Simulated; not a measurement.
**What do other settings change for C(111) slab, H on the bottom face (261 atoms)?**

The cell holds 261 atoms: 252 C and 9 H. Cell: a = 7.567 Å, b = 7.567 Å, c = 40.377 Å, α = 90.0°, β = 90.0°, γ = 120.0°. It derives from C (diamond-structure). Diamond-structure C (a = 3.567 Å), (111) slab of 28 atomic planes, 3 x 3 surface cells, H on the broken bonds of the bottom face, 12 Å of vacuum; displaced by a Gaussian of 0.02 Å. Regions: slab, 252 atoms (252 C); hydrogen, 9 atoms (9 H). Vacuum lies along c.

Geometry: as in the input.

Reference run: Kohn-Sham DFT, PBE+D3(BJ), PAW (set soft_2), plane waves, cutoff 420 eV, k-mesh 2×2×1, gaussian smearing of 0.05 eV.

```
r.m.s. force component                           : 1.183 eV/Å
spacing of highest filled and lowest empty level : 0.0107 eV
SCF cycles                                       : 32
time                                             : 2.3 min on 8 threads of AMD EPYC 9R45, shared host
```

Variants, in no order:
A. functional revPBE+D3(BJ)
B. kpoints.mp_grid.grid = [1, 1, 1] and scf.n_extra_bands = 16
C. support functions medium
D. cutoff 200 eV

Q: Order the variants from the smallest to the largest r.m.s. change of the forces.

C, A, B, D.

```
                                                       variant  Δ force, r.m.s. (meV/Å)  share of r.m.s. force (%)
                                   C. support functions medium                     1.77                       0.15
                                   A. functional revPBE+D3(BJ)                     17.7                       1.49
B. kpoints.mp_grid.grid = [1, 1, 1] and scf.n_extra_bands = 16                      125                       10.6
                                              D. cutoff 200 eV                      254                       21.5
```

The slab bears a dipole and has periodic images along its normal, so a spurious field crosses the vacuum. The main run has no spin polarisation, so any moments at edges, vacancies or dangling bonds can't form in it. The electron count is odd and the run has no spin polarisation.

[Logs are printed without paths, hosts, clocks, repeated set-up lines and the standing remarks that a program may print on its own settings, such as how far it seeks lower states.]

[Hosts, paths, dates, database ids (printed as entryN), source tags and the programs' standing remarks are cut or masked in the printed files.]
